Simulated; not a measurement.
# Calculated records

### linear Tc chain under tension and compression

The cell holds 1 atom: 1 Tc. Cell: a = 7.500 Å, b = 7.500 Å, c = 2.169 Å, α = 90.0°, β = 90.0°, γ = 90.0°. Vacuum lies along a and b. The structure's axis is c.

| Property | Result |
| --- | --- |
| method | DFT PBE, plane waves, PAW; relaxation of a chain's period (and 2 further levels or steps) |
| program | unnamed code |
| settings of one run | cutoff 500 eV, 1×1×30 k-mesh, Fermi-Dirac occupations, smearing width 0.05 eV, collinear spin, starting moments 2 μB |
| cost | 11 runs, 3.5 min in all on 4 threads of Arm Neoverse V2, shared host (the runs of this entry) |
| notes | Values taken over the cell’s volume include its vacuum. The program’s warnings: seeded moment not kept. No search over magnetic orders was made; another may lie lower. For the perfect chain only parallel moments were started; its antiparallel and spiral orders were not tested. The lead’s cell of one atom keeps the chain straight and evenly spaced; a zigzag or dimerised form may lie lower. |
| relaxed cell length | 2.169 Å |
| conductance at period × 0.88 | 6.00 G₀ |
| conductance at period × 1.0 | 6.00 G₀ |
| conductance at period × 1.13 | 4.51 G₀ |
| conductance at period × 1.3 | 2.02 G₀ |
| absolute moment at period × 0.88 | 0 μB |
| absolute moment at period × 1.0 | 0 μB |
| absolute moment at period × 1.3 | 4.30 μB |

In these runs no moment survives at the shortest period, and one is present from a factor of 1.08 on: longer bonds narrow the bands, which favours exchange splitting. The conductance goes from 6.00 G₀ at the shortest period to 2.02 G₀ at the longest, while the magnetic state changes too.

[Hosts, paths, dates, database ids (printed as entryN), source tags and the programs' standing remarks are cut or masked in the printed files.]
